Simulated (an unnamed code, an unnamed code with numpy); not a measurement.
## ZnS (3C polytype, cell built by hand): Seebeck coefficient, 600 K against p-type doping, fitted and tested on a withheld row

System: ZnS (3C polytype, cell built by hand), 1 Zn and 1 S in the cell, space group F-43m. Cell as run: a = 3.812, b = 3.812, c = 3.812 Å, angles 60.0, 60.0, 60.0°, 2 atoms. From the study “Carriers in ZnS (3C polytype, cell built by hand)”.

Method: DFT r2SCAN, scalar-relativistic, plane waves, PAW; PAW set soft_1 (unnamed code). Settings shared by all rows: cutoff 500 eV. Semilocal functionals usually give gaps that are too small, and light masses that are too light along with them. Without spin–orbit coupling the valence top is threefold; the coupling would split off one band and change the heavy-hole masses. The cell was built by hand with ideal stacking and relaxed free-standing, without a substrate.

Boltzmann transport in rigid bands with a constant relaxation time, without phonon drag. Mean of the diagonal.

The table, with one value held back:

```tsv
p-type doping (cm⁻³)	Seebeck coefficient, 600 K (μV/K)
1.000e17	886.8
1.000e18	?
3.000e18	593.8
1.000e19	490.2
3.000e19	396.0
1.000e20	293.9
3.000e20	204.1
1.000e21	117.9
```

**Question.** What Seebeck coefficient, 600 K should the row at p-type doping = 1.000e18 cm⁻³ hold? Fit a suitable law to the other rows.

**Law.** For a non-degenerate semiconductor the Seebeck coefficient moves by (k/e) ln 10 = 198 μV/K for each decade of carriers, a straight line in log10 n. Only rows with |S| over 200 μV/K (a picked bound, near the onset of degeneracy) and past any maximum of |S| are used. In symbols, S = c0 + c1 log10 n, with Seebeck coefficient, 600 K in μV/K.

**Fit.** Least squares on 6 rows: the means are 19.0718 for log10 n and 477.467 for the value; the sums about the means are Sxx = 7.65163 and Sxy = -1505.7. So c1 = Sxy/Sxx = -196.781 and c0 = 477.467 − c1 × 19.0718 = 4230.45.

```tsv
p-type doping (cm⁻³)	log10 n	computed	fit	computed − fit
1.000e17	17	886.8	885.17	1.63
3.000e18	18.477	593.8	594.53	-0.73
1.000e19	19	490.2	491.61	-1.41
3.000e19	19.477	396.0	397.75	-1.75
1.000e20	20	293.9	294.83	-0.93
3.000e20	20.477	204.1	200.97	3.13
```

The slope is -197 μV/K a decade, 99 % of the non-degenerate 198.

**Prediction.** At p-type doping = 1.000e18 cm⁻³, log10 n = 18, so the law predicts 688.39 μV/K. The computed value is 688.4 μV/K, within one unit of its last digit of the prediction. The row lies between fitted rows, so this is an interpolation. The miss is of the size of the rounding of the printed values.

Measured cost of this study's runs, whether or not they are used above (unnamed code, r2SCAN, ZnS, 2 atoms, k-mesh 6×6×6, cutoff 500 eV), all on 4 threads of Intel Xeon at 2.50GHz (Skylake/Cascade Lake), shared host:

| run | dense mesh | runs | wall time |
| --- | --- | --- | --- |
| SCF | – | 1 | 2.2 s |
| cell relaxation | – | 2 | 4.4 to 8.5 s each |
| SCF, dense-mesh levels and bands, from a saved state | 18×18×18 | 1 | 9.3 s |
| SCF and states at listed k-points, from a saved state | – | 1 | 5.2 s |

Each time is that of one step. Some steps read the files of earlier runs, which need not all be listed here.

[Launcher and loader lines and one remark on files are left out of these logs.]

[Logs are printed without paths, hosts, clocks, repeated set-up lines and the standing remarks that a program may print on its own settings, such as how far it seeks lower states.]

[Hosts, paths, dates, database ids (printed as entryN), source tags and the programs' standing remarks are cut or masked in the printed files.]
